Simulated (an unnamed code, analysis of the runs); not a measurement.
# Scatterers in a linear Na chain, part 5 of 5

Which defect blocks the current most, and in which spin?

unnamed code; DFT LDA, plane waves, PAW; relaxation of a chain's period (the session's first sound run).

So far, conductance of the junction (G₀): step 5 (the open system, 13 atoms, spin collinear, start atoms) 0.781; step 8 (transmission between the leads, 12 atoms, spin none, start network) 0.757.

### Step 10. Relaxing the junction, 12 atoms, spin none, start network

This step: DFT LDA, plane waves, PAW; relaxation of a junction in a chain, ends held (unnamed code).

System of this step: linear Na chain, two Na replaced by Tl, 3 periods apart. The cell holds 12 atoms: 10 Na and 2 Tl. Cell: a = 7.500 Å, b = 7.500 Å, c = 38.361 Å, α = 90.0°, β = 90.0°, γ = 90.0°. Regions: held atoms, 8 atoms (7 Na and 1 Tl); free atoms, 4 atoms (3 Na and 1 Tl). Vacuum lies along a and b. The structure's axis is c.

4 atoms at the defect are free to relax, while 8 are held, a defect atom among them, so that the ends still repeat as a lead.

Contents of input.yaml:

```yaml
crystal:
  lattice:
    - [7.5, 0.0, 0.0]
    - [0.0, 7.5, 0.0]
    - [0.0, 0.0, 38.3608366563]
  atoms:
    - { symbol: Na, position: [0.5, 0.5, 0.0] }
    - { symbol: Na, position: [0.5, 0.5, 0.084975633] }
    - { symbol: Na, position: [0.5, 0.5, 0.169951267] }
    - { symbol: Na, position: [0.5, 0.5, 0.2549269] }
    - { symbol: Na, position: [0.5, 0.5, 0.339902533] }
    - { symbol: Tl, position: [0.5, 0.5, 0.419951267] }
    - { symbol: Na, position: [0.5, 0.5, 0.5] }
    - { symbol: Na, position: [0.5, 0.5, 0.584975633] }
    - { symbol: Tl, position: [0.5, 0.5, 0.665024367] }
    - { symbol: Na, position: [0.5, 0.5, 0.7450731] }
    - { symbol: Na, position: [0.5, 0.5, 0.830048733] }
    - { symbol: Na, position: [0.5, 0.5, 0.915024367] }
kpoints:
  mp_grid: { grid: [1, 1, 2] }
scf:
  occupations: { method: fermi_dirac, width: 0.05 }
hamiltonian:
  xc: lda
relax:
  constraints: [{ sites: [0, 1, 2, 3, 8, 9, 10, 11] }]
  f_tol: 0.03
  max_steps: 40
```

Run with:

```
$ dft run input.yaml --threads 4 --pin off --max-ram 8192MiB --backend cpu --events-out ev --progress --plain --runs-dir out
```

Numbers of over 12 decimals in the logs are rounded to 6 here.

The program printed:

```text
Warning: crystal.symmetry: narrowed to the stabiliser of the relax constraints — unitary ops 16 → 8; lowered at sites 4, 5, 8, 9 (the operations that carried what is held of a site onto what its image site leaves free; the constrained walk keeps no symmetry that its constraints do not admit)
[...]
Crystal: 12 atoms, lattice volume = 2157.797 Å³
Basis set: ecut = 420 eV, 42217 PW (Γ)
Bands: 70, of which v1, the nominal top of the filled ones, is band 58 counted from 1 (57 counted from 0)
Symmetry: 8 space group operations
k-points: 2
[...]
SCF iter   1: F=—  HF=-36950.516038 eV  |F-HF|=—  |Δ(HF+E_count)|=         —  Δρ=2.94e-3  dr2=2.27e0  ethr=1.77e-3  ⟨swp⟩=10.5  Hψ=562  notcnv=0
[...]
SCF iter   9: F=-36950.305336 eV  HF=-36950.305338 eV  |F-HF|=1.93e-6  |Δ(HF+E_count)|=   2.36e-6  Δρ=7.02e-6  dr2=2.92e-6  ethr=1.94e-8  ⟨swp⟩=3.0  Hψ=409  notcnv=0
SCF 1 converged in 9 iterations: F = -36950.305336 eV  dr2 = 2.92e-6
[...]
relax step   1: F+E_penalty+E_count = -36950.30533570 eV  Δ(F+E_penalty+E_count) = +0.000e0 eV  max|allowed force component| = 1.109e-1 eV/Å  Δτ_max = 0.0000 Å  (9 SCF iters, dr2 threshold 2.25e-5 eV, accepted)
[...]
SCF iter   6: F=-36950.307693 eV  HF=-36950.307693 eV  |F-HF|=1.17e-8  |Δ(HF+E_count)|=   2.69e-8  Δρ=6.61e-7  dr2=2.46e-8  ethr=8.62e-11  ⟨swp⟩=5.0  Hψ=434  notcnv=0
SCF 2 converged in 6 iterations: F = -36950.307693 eV  dr2 = 2.46e-8
[...]
relax step   2: F+E_penalty+E_count = -36950.30769282 eV  Δ(F+E_penalty+E_count) = -2.357e-3 eV  max|allowed force component| = 8.593e-2 eV/Å  Δτ_max = 0.0184 Å  (6 SCF iters, accepted)
SCF iter   1: F=—  HF=-36950.312846 eV  |F-HF|=—  |Δ(HF+E_count)|=         —  Δρ=3.44e-4  dr2=1.81e-2  ethr=1.82e-4  ⟨swp⟩=3.0  Hψ=225  notcnv=0  defer=2
[...]
SCF iter   8: F=-36950.311150 eV  HF=-36950.311150 eV  |F-HF|=2.94e-9  |Δ(HF+E_count)|=   1.00e-8  Δρ=3.29e-7  dr2=6.04e-9  ethr=8.62e-11  ⟨swp⟩=4.0  Hψ=393  notcnv=0
SCF 3 converged in 8 iterations: F = -36950.311150 eV  dr2 = 6.04e-9
relax step   3: F+E_penalty+E_count = -36950.31115028 eV  Δ(F+E_penalty+E_count) = -3.457e-3 eV  max|allowed force component| = 2.888e-3 eV/Å  Δτ_max = 0.0691 Å  (8 SCF iters, accepted)
SCF converged after 8 iterations
Free energy (F): -36950.311150 eV
[...]
Internal energy: -36950.168175 eV  (E = F + TS)
E sigma→0 (E₀):  -36950.239663 eV
Entropy (-TS):   -0.142975 eV (-11.915 meV/atom)
Fermi energy:    -1.870109 eV
[...]
--- Forces (eV/Å), atoms counted from 1 ---
  atom   1  Na     0.00000000     0.00000000    -0.00337137
  atom   2  Na     0.00000000     0.00000000     0.00446869
  atom   3  Na     0.00000000     0.00000000    -0.00402483
  atom   4  Na     0.00000000     0.00000000    -0.06899800
  atom   5  Na     0.00000000     0.00000000     0.00064755
  atom   6  Tl    -0.00000000     0.00000000    -0.00198708
  atom   7  Na     0.00000000     0.00000000     0.00224339
  atom   8  Na     0.00000000     0.00000000    -0.00288788
  atom   9  Tl     0.00000000     0.00000000    -0.05870959
  atom  10  Na    -0.00000000     0.00000000     0.11429936
  atom  11  Na     0.00000000     0.00000000     0.01782528
  atom  12  Na    -0.00000000     0.00000000     0.00048237
  max |Σ_I F_I| component: 1.21e-5 eV/Å
--- Relaxed structure (3 steps of the walk, 3 accepted, 0 SCFs on fresh bases) ---
  F+E_penalty+E_count = -36950.31115028 eV   max|allowed force component| = 2.888e-3 eV/Å
  atoms:
    - { symbol: Na, position: [0.5, 0.5, 1.6666668392617545e-10] }
    - { symbol: Na, position: [0.5, 0.5, 0.084976] }
    - { symbol: Na, position: [0.5, 0.5, 0.169951] }
    - { symbol: Na, position: [0.5, 0.5, 0.254927] }
    - { symbol: Na, position: [0.5, 0.5, 0.337620] }
    - { symbol: Tl, position: [0.5, 0.5, 0.418862] }
    - { symbol: Na, position: [0.5, 0.5, 0.499911] }
    - { symbol: Na, position: [0.5, 0.5, 0.584082] }
    - { symbol: Tl, position: [0.5, 0.5, 0.665024] }
    - { symbol: Na, position: [0.5, 0.5, 0.745073] }
    - { symbol: Na, position: [0.5, 0.5, 0.830049] }
    - { symbol: Na, position: [0.5, 0.5, 0.915024] }
```

Run time: 12 s. Hardware: 4 threads of Arm Neoverse V1, shared host; peak memory 1.8 GiB.

Step by step:

| step | energy less that of the first step (eV) | largest force component (eV/Å) |
| --- | --- | --- |
| 1 | 0.0000 | 0.1109 |
| 2 | -0.0024 | 0.0859 |
| 3 | -0.0058 | 0.0029 |

The atoms that moved most (Å):

| atom | dx | dy | dz | length |
| --- | --- | --- | --- | --- |
| Na5 | 0.000 | 0.000 | -0.088 | 0.088 |
| Tl6 | 0.000 | 0.000 | -0.042 | 0.042 |
| Na8 | 0.000 | 0.000 | -0.034 | 0.034 |

This step gave:

```
energy at zero smearing : -36950.2397 eV
```

The largest force component on a free atom ends at 0.003 eV/Å, under the limit of 0.03. The first Tl ends nearest to Na at 3.11 Å and Na at 3.12 Å.

### Step 11. Transmission, 12 atoms, spin none, start network

This step: DFT LDA, plane waves, PAW; transmission of a junction in a chain (unnamed code).

The transmission is computed for this geometry in the same way.

Contents of input.yaml:

```yaml
crystal:
  lattice:
    - [7.5, 0.0, 0.0]
    - [0.0, 7.5, 0.0]
    - [0.0, 0.0, 38.3608366563]
  atoms:
    - { symbol: Na, position: [0.5, 0.5, 2.0e-10] }
    - { symbol: Na, position: [0.5, 0.5, 0.0849756332] }
    - { symbol: Na, position: [0.5, 0.5, 0.1699512667] }
    - { symbol: Na, position: [0.5, 0.5, 0.2549269002] }
    - { symbol: Na, position: [0.5, 0.5, 0.3376204169] }
    - { symbol: Tl, position: [0.5, 0.5, 0.4188624177] }
    - { symbol: Na, position: [0.5, 0.5, 0.4999114047] }
    - { symbol: Na, position: [0.5, 0.5, 0.5840818832] }
    - { symbol: Tl, position: [0.5, 0.5, 0.6650243667] }
    - { symbol: Na, position: [0.5, 0.5, 0.7450731002] }
    - { symbol: Na, position: [0.5, 0.5, 0.8300487332] }
    - { symbol: Na, position: [0.5, 0.5, 0.9150243667] }
kpoints:
  mp_grid: { grid: [1, 1, 4] }
scf:
  occupations: { method: fermi_dirac, width: 0.05 }
hamiltonian:
  xc: lda
output:
  transmission:
    e_range: [-2, 2]
    de: 0.035
    kmesh: [1, 1]
    reduced_basis: true
    leads: [[11, 0]]
  dos: { projected: true, e_range: [-4, 3] }
  write_potential: true
  write_density: true
  volumetric_format: npy
```

The program printed:

```text
[...]
Crystal: 12 atoms, lattice volume = 2157.797 Å³
Basis set: ecut = 420 eV, 42217 PW (Γ)
Bands: 70, of which v1, the nominal top of the filled ones, is band 58 counted from 1 (57 counted from 0)
Symmetry: 8 space group operations
[...]
k-points: 3 of 4 (time reversal used)
[...]
SCF iter   1: F=—  HF=-36950.527066 eV  |F-HF|=—  |Δ(HF+E_count)|=         —  Δρ=2.91e-3  dr2=2.33e0  ethr=1.77e-3  ⟨swp⟩=12.0  Hψ=809  notcnv=0  defer=1
[...]
SCF iter  11: F=-36950.317743 eV  HF=-36950.317743 eV  |F-HF|=4.67e-9  |Δ(HF+E_count)|=   1.38e-8  Δρ=1.98e-7  dr2=6.72e-9  ethr=8.62e-11  ⟨swp⟩=23.7  Hψ=657  notcnv=0
SCF 1 converged in 11 iterations: F = -36950.317743 eV  dr2 = 6.72e-9
[...]
transmission: 49 of 294 steps passed
transmission: 98 of 294 steps passed
[...]
transmission: 294 of 294 steps passed
SCF converged after 11 iterations
Free energy (F): -36950.317743 eV
[...]
Internal energy: -36950.191651 eV  (E = F + TS)
E sigma→0 (E₀):  -36950.254697 eV
Entropy (-TS):   -0.126093 eV (-10.508 meV/atom)
Fermi energy:    -1.884758 eV
[...]
--- Band table (eV) ---
  k-point 0: bands = [... 54 lower, -2.7254, -2.4723, -2.3507, -1.8410, -1.8173, -1.7385, -1.7385, -1.7264, ... 8 higher]
  k-point 1: bands = [... 54 lower, -2.7051, -2.5259, -2.2796, -1.9854, -1.7385, -1.7385, -1.7264, -1.7264, ... 8 higher]
  k-point 2: bands = [... 54 lower, -2.6780, -2.5712, -2.1930, -2.0902, -1.7385, -1.7385, -1.7264, -1.7264, ... 8 higher]
--- Transmission ---
  basis      : 497 plane waves across, 49 finite elements along
  points     : 1, standing for a mesh of 1 x 1
[...]
filled         : 1.1 meV over the level at which it is neutral
    channels       : 1.000000e0 a spin
[...]
junction   : crystal 0 to crystal 0, 1.63 to 36.73 Å
    transmission   : 9.522242e-1 a spin
[...]
conductance    : 1.3105e14 S/m² at 300 K (1.3107e14 on every other energy)
[...]
resistance     : 3.7117e-4 Ω µm² beyond half of each lead's own
```

It took 30 s on 4 threads; peak memory 2.1 GiB; 1.8 min of CPU time.

Numbers from this step:

- energy at zero smearing: -36950.2547 eV
- transmission at the energy nearest the Fermi level, one spin: 0.9522
- step of the lead's Hamiltonian: 21.1 meV
- conductance of the junction: 0.9514 G₀

Table of transmission, one spin by energy, zero at the Fermi level:

| energy (eV) | transmission, one spin |
| --- | --- |
| -2.000 | 0 |
| -1.790 | 0 |
| -1.615 | 0 |
| -1.405 | 0 |
| -1.195 | 0 |
| -0.985 | 0 |
| -0.810 | 0.273 |
| -0.600 | 0.458 |
| -0.390 | 0.611 |
| -0.215 | 0.765 |
| -0.005 | 0.952 |
| 0.135 | 0.999 |
| 0.205 | 0.972 |
| 0.415 | 0.746 |
| 0.590 | 0.561 |
| 0.800 | 0.437 |
| 1.010 | 0.397 |
| 1.185 | 0.414 |
| 1.395 | 0.501 |
| 1.605 | 0.691 |
| 1.815 | 0.941 |

The open channels of the lead, one spin by energy, zero at the Fermi level:

| energy (eV) | open channels of the lead, one spin |
| --- | --- |
| -2.00 | 0 |
| -1.90 | 0 |
| -1.79 | 0 |
| -1.69 | 0 |
| -1.58 | 0 |
| -1.48 | 0 |
| -1.37 | 0 |
| -1.23 | 0 |
| -1.12 | 0 |
| -1.02 | 0 |
| -0.92 | 0 |
| -0.81 | 1 |
| -0.70 | 1 |
| -0.60 | 1 |
| -0.49 | 1 |
| -0.39 | 1 |
| -0.28 | 1 |
| -0.18 | 1 |
| -0.07 | 1 |
| -0.01 | 1 |
| 0.07 | 1 |
| 0.17 | 1 |
| 0.28 | 1 |
| 0.38 | 1 |
| 0.48 | 1 |
| 0.59 | 1 |
| 0.69 | 1 |
| 0.80 | 1 |
| 0.91 | 1 |
| 1.01 | 1 |
| 1.11 | 1 |
| 1.22 | 1 |
| 1.36 | 1 |
| 1.47 | 1 |
| 1.57 | 1 |
| 1.68 | 1 |
| 1.78 | 1 |
| 1.89 | 1 |
| 1.99 | 1 |

Projected DOS an atom over height of the atomic layer and energy from the Fermi level. Layers: Na Na Na Na Na Tl Na Na Tl Na Na Na (hydrogen named only where alone); broadened by a Gaussian of 0.15 eV, since few k-points sample the long cell.

Ten even steps from '0' (0.0 states/eV) to '9' (9.5 states/eV), each cell a mean:
```
000000000000
000000000000
000000000000
000000000000
000005005000
000009009000
000002002000
000100000010
111100000011
111001001001
000001001000
000000000000
000000000000
000000000000
000000000000
000000000000
000000000000
000000000000
000000000000
000000000000
000000000000
000000000000
```
Columns: height of the atomic layer (Å) from 7.7e-9 to 35.1; rows upwards: energy from the Fermi level (eV) from -3.98 to 1.47.

The conductance is 0.951 G₀, with 1 channel a spin open in the lead. The lead's Hamiltonian steps by 21.1 meV, which the program lets pass, though it counts in the error estimate.

### Step 12. Landauer integrals, 12 atoms (run 2)

This step: Landauer integrals over the computed T(E), interpolated linearly between its energies (analysis of the runs above).

Numbers from this step:

* conductance at 300 K, interpolated from T(E): 0.9509 G₀
* thermopower at 300 K: -4.873 μV/K
* Lorenz number over L0: 0.9840

T(E) held rigid; rough near sharp steps of T(E). The conductance at 300 K by shift of the leads' level:

| shift of the leads' level (eV) | conductance at 300 K (G₀) |
| --- | --- |
| -0.95 | 0.0167 |
| -0.85 | 0.177 |
| -0.75 | 0.338 |
| -0.70 | 0.386 |
| -0.60 | 0.458 |
| -0.50 | 0.528 |
| -0.40 | 0.604 |
| -0.30 | 0.688 |
| -0.25 | 0.733 |
| -0.15 | 0.826 |
| -0.05 | 0.914 |
| 0.05 | 0.978 |
| 0.15 | 0.988 |
| 0.20 | 0.967 |
| 0.30 | 0.882 |
| 0.40 | 0.765 |
| 0.50 | 0.650 |
| 0.55 | 0.600 |
| 0.65 | 0.518 |
| 0.75 | 0.460 |
| 0.85 | 0.423 |
| 0.95 | 0.403 |
| 1.00 | 0.399 |
| 1.10 | 0.402 |
| 1.20 | 0.419 |
| 1.30 | 0.453 |
| 1.40 | 0.507 |
| 1.45 | 0.542 |
| 1.55 | 0.633 |
| 1.65 | 0.747 |

T(E) held rigid; rough near sharp steps of T(E). Thermopower at 300 K against shift of the leads' level:

| shift of the leads' level (eV) | thermopower at 300 K (μV/K) |
| --- | --- |
| -0.95 | -293 |
| -0.90 | -163 |
| -0.80 | -42.8 |
| -0.75 | -24.4 |
| -0.65 | -12.6 |
| -0.60 | -11.0 |
| -0.55 | -10.3 |
| -0.45 | -9.87 |
| -0.40 | -9.72 |
| -0.30 | -9.35 |
| -0.25 | -9.09 |
| -0.20 | -8.72 |
| -0.10 | -7.44 |
| -0.05 | -6.35 |
| 0.05 | -2.99 |
| 0.10 | -0.735 |
| 0.15 | 1.76 |
| 0.25 | 6.72 |
| 0.30 | 8.79 |
| 0.40 | 11.4 |
| 0.45 | 11.9 |
| 0.55 | 11.5 |
| 0.60 | 10.8 |
| 0.65 | 9.85 |
| 0.75 | 7.49 |
| 0.80 | 6.19 |
| 0.90 | 3.51 |
| 0.95 | 2.17 |
| 1.00 | 0.826 |
| 1.10 | -1.83 |
| 1.15 | -3.15 |
| 1.25 | -5.74 |
| 1.30 | -7.01 |
| 1.35 | -8.24 |
| 1.45 | -10.5 |
| 1.50 | -11.3 |
| 1.60 | -12.2 |
| 1.65 | -11.9 |

The two levels move by half the bias each and T(E) is held rigid. The current from the zero-bias T(E) by bias:

| bias (V) | current from the zero-bias T(E) (μA) |
| --- | --- |
| 0.000 | 0 |
| 0.100 | 7.36 |
| 0.200 | 14.6 |
| 0.300 | 21.8 |
| 0.400 | 28.7 |
| 0.500 | 35.3 |
| 0.600 | 41.5 |
| 0.700 | 47.4 |
| 0.800 | 52.9 |
| 0.900 | 58.0 |
| 1.000 | 62.8 |
| 1.100 | 67.2 |
| 1.200 | 71.2 |
| 1.300 | 75.0 |
| 1.400 | 78.5 |
| 1.500 | 81.8 |
| 1.600 | 84.7 |
| 1.700 | 87.3 |
| 1.800 | 89.3 |
| 1.900 | 91.1 |
| 2.000 | 92.7 |

The thermopower is -4.87 μV/K. The Lorenz ratio is 0.98, where the Wiedemann-Franz law gives 1. Moving the level by up to 0.1 eV either way gives -7.4 to -0.73 μV/K.

### Step 13. A varied input

This step: DFT LDA, plane waves, PAW; transmission of a junction in a chain; changed: output.transmission.leads = [[0, 6], [1, 12]], scf.max_iter = 75 (unnamed code).

System of this step: linear Na chain, N placed at the side, top site. The cell holds 13 atoms: 12 Na and 1 N. Cell: a = 7.500 Å, b = 7.500 Å, c = 39.117 Å, α = 90.0°, β = 90.0°, γ = 90.0°. Regions: held atoms, 7 atoms (7 Na); free atoms, 6 atoms (5 Na and 1 N). Vacuum lies along a and b. The structure's axis is c.

The input of the transmission run (N placed at the side, top site) is made doubtful on purpose. The ELF is not written this time.

Contents of input.yaml:

```yaml
crystal:
  lattice:
    - [7.5, 0.0, 0.0]
    - [0.0, 7.5, 0.0]
    - [0.0, 0.0, 39.1168366563]
  atoms:
    - { symbol: Na, position: [0.5, 0.5, 0.0] }
    - { symbol: Na, position: [0.5, 0.5, 0.083333333] }
    - { symbol: Na, position: [0.5, 0.5, 0.166666667] }
    - { symbol: Na, position: [0.5, 0.5, 0.25] }
    - { symbol: Na, position: [0.5, 0.5430852134, 0.3427112816] }
    - { symbol: Na, position: [0.5, 0.525664884, 0.4476434355] }
    - { symbol: Na, position: [0.5, 0.1325518928, 0.5] }
    - { symbol: Na, position: [0.5, 0.525664884, 0.5523565645] }
    - { symbol: Na, position: [0.5, 0.5430852134, 0.6572887184] }
    - { symbol: Na, position: [0.5, 0.5, 0.75] }
    - { symbol: Na, position: [0.5, 0.5, 0.833333333] }
    - { symbol: Na, position: [0.5, 0.5, 0.916666667] }
    - { symbol: "N", position: [0.5, 0.4230178656, 0.5], spin: 0.81 }
magnetization:
  spin_polarized: true
kpoints:
  mp_grid: { grid: [1, 1, 4] }
scf:
  occupations: { method: fermi_dirac, width: 0.05 }
  max_iter: 75
hamiltonian:
  xc: lda
output:
  transmission:
    e_range: [-2, 2]
    de: 0.035
    kmesh: [1, 1]
    reduced_basis: true
    leads: [[0, 6], [1, 12]]
  dos: { projected: true, e_range: [-4, 3] }
  write_potential: true
  write_density: true
  volumetric_format: npy
```

The program printed:

```text
Error: inconsistent input (output.transmission.leads, crystal): the sites of the lead [1, 12] differ in their species, or no multiple of their step up to half the cell repeats the moments and Hubbard potentials there.
List the leads and leave barriers out. Name each by two sites of one ion a step apart, counted from 0. A search, which can't tell a lead from a barrier or a film with its gap, finds:
  [11, 0]  Na1, period 3.2597 Å from a height of 37.49 Å
```

Elapsed: 0.08 s, on 4 threads; peak memory 0.079 GiB.

The program refused the input before any cycle.

The program's message: “Error: inconsistent input (output.transmission.leads, crystal): the sites of the lead [1, 12] differ in their species, or no multiple of their step up to half the cell repeats the moments and Hubbard …”

The change that led to it: output.transmission.leads = [[0, 6], [1, 12]].

### Step 14. Summary of results

```
conductance of the perfect wire                     : 1.000 G₀
conductance, N placed at the side, top site         : 0.781 G₀
thermopower, N placed at the side, top site         : -5.90 μV/K
conductance, one Na replaced by Al                  : 0.757 G₀
thermopower, one Na replaced by Al                  : 0.810 μV/K
conductance, two Na replaced by Tl, 3 periods apart : 0.951 G₀
thermopower, two Na replaced by Tl, 3 periods apart : -4.87 μV/K
```

The lowest conductance comes with one Na replaced by Al (0.757 G₀) and the highest with two Na replaced by Tl, 3 periods apart (0.951 G₀). With N placed at the side, top site, 78 % of the conductance of that run's own lead (1.000 G₀) is left. With one Na replaced by Al, 76 % of the conductance of that run's own lead (1.000 G₀) is left. With two Na replaced by Tl, 3 periods apart, 95 % of the conductance of that run's own lead (1.000 G₀) is left, so it scatters little at the Fermi level. Transport is coherent and elastic here: the atoms are frozen, so scattering by vibrations plays no part. With N placed at the side, top site several atoms of the wire itself moved far in the relaxation, so the changed stretch between the held leads may scatter as well as the defect. Adsorbates are named by the site where they were placed; the distances after each relaxation show where they ended. Spin-orbit coupling is left out, which matters for the bands of heavy atoms. No search over magnetic orders was made; another may lie lower. In 2 runs the program finds the step of the lead's Hamiltonian too large, so longer leads may change the transmission. The box is narrow for bonds this long, so the chain feels its sideways images. The adsorbed N moved by 2.9 Å in the relaxation, so the site named is where it was put. The program marked the mesh across the current as unconverged: one point across may be too few, as where atoms come near their images or a face has no vacuum. The lead's cell of one atom keeps the chain straight and evenly spaced; a zigzag or dimerised form may lie lower.

[Logs are printed without paths, hosts, clocks, repeated set-up lines and the standing remarks that a program may print on its own settings, such as how far it seeks lower states.]

[Hosts, paths, dates, database ids (printed as entryN), source tags and the programs' standing remarks are cut or masked in the printed files.]
